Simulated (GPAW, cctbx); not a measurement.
## Reading charge transfer from structure factors

CsScCo4, F-43m (no. 216), a = 7.2245 Å, b = 7.2245 Å, c = 7.2245 Å, α = 90.00°, β = 90.00°, γ = 90.00°.

| atom | mult. | x | y | z |
| --- | --- | --- | --- | --- |
| Cs1 | 4 | 1/4 | 1/4 | 3/4 |
| Co1 | 16 | 0.1271 | 0.8729 | 0.6271 |
| Sc1 | 4 | 0 | 0 | 0 |

The cell comes from substitution in a known structure type and wasn't matched to any measured phase.

Absolute values of the static structure factors of the conventional cell from DFT (PBE, GPAW) against free spherical atoms, in electrons:

| hkl | d (Å) | free atoms | crystal |
| --- | --- | --- | --- |
| 111 | 4.171 | 82.14 | 81.69 |
| 020 | 3.612 | 134.01 | 133.57 |
| 022 | 2.554 | 237.92 | 237.27 |
| 131 | 2.178 | 327.57 | 327.64 |
| 222 | 2.086 | 331.98 | 332.09 |
| 040 | 1.806 | 84.60 | 84.29 |
| 133 | 1.657 | 81.13 | 81.01 |
| 042 | 1.615 | 93.75 | 93.61 |
| 242 | 1.475 | 190.17 | 190.36 |
| 151 | 1.390 | 268.51 | 268.41 |

**Question.** Which way does charge move, and which reflections show it best?

Project each element's phase sum on the total phase. |F| rises if density moves to atoms that scatter in phase and falls if it moves to atoms that scatter against it; the rule is for low angles, since changes of shape take over beyond. Where all elements are in phase the terms compete, and the compactness of the donor's and the acceptor's density matters too.

| hkl | Cs in phase | Co in phase | Sc in phase | change (e) | (%) |
| --- | --- | --- | --- | --- | --- |
| 111 | +2.7 | -0.1 | -2.9 | -0.45 | -0.5 |
| 020 | +4.0 | +0.4 | -4.0 | -0.45 | -0.3 |
| 022 | +4.0 | 0.0 | +4.0 | -0.65 | -0.3 |
| 131 | +3.4 | +7.7 | +2.1 | +0.07 | 0.0 |
| 222 | +1.3 | +15.1 | -1.3 | +0.12 | 0.0 |
| 040 | -4.0 | +16.0 | -4.0 | -0.31 | -0.4 |
| 133 | +2.9 | +0.4 | -2.8 | -0.12 | -0.1 |
| 042 | +4.0 | -0.4 | -4.0 | -0.14 | -0.2 |

Low-angle reflections that set elements apart and change by more than 0.05 e: 111, 020, 022, 222 and 040. The signs fit a gain of density on Co and a loss on Cs and Sc, apart from 040. The best witness is 111, -0.5 %, where Co enters with -0.1. The real-space density agrees: Voronoi charges Cs +0.40, Co -0.15, Sc +0.22 e. The shortest bond, Co–Co, has Δρ = +0.02 e/Å³ at its midpoint. Limits: a ferromagnetic start is the only order tried, and the real ground state may be antiferromagnetic or insulating.

Wall times of the underlying runs (CsScCo4), on shared hosts:

| program | run | level | atoms | k-mesh | cutoff | hardware | wall time |
| --- | --- | --- | --- | --- | --- | --- | --- |
| GPAW | relaxation | PBE, spin-polarised | 6 | 4×4×4 | 570 eV | 4 MPI ranks of Arm Neoverse V2 | 2.9 min |
| GPAW | SCF and density | PBE, spin-polarised | 6 | 6×6×6 | 450 eV | 4 MPI ranks of Arm Neoverse V2 | 23 s |
| cctbx | structure factors | – | – | – | – | 1 thread of Arm Neoverse V2 | 0.26 s |

Each time is that of one step. Some steps read the files of earlier runs, which need not all be listed here.
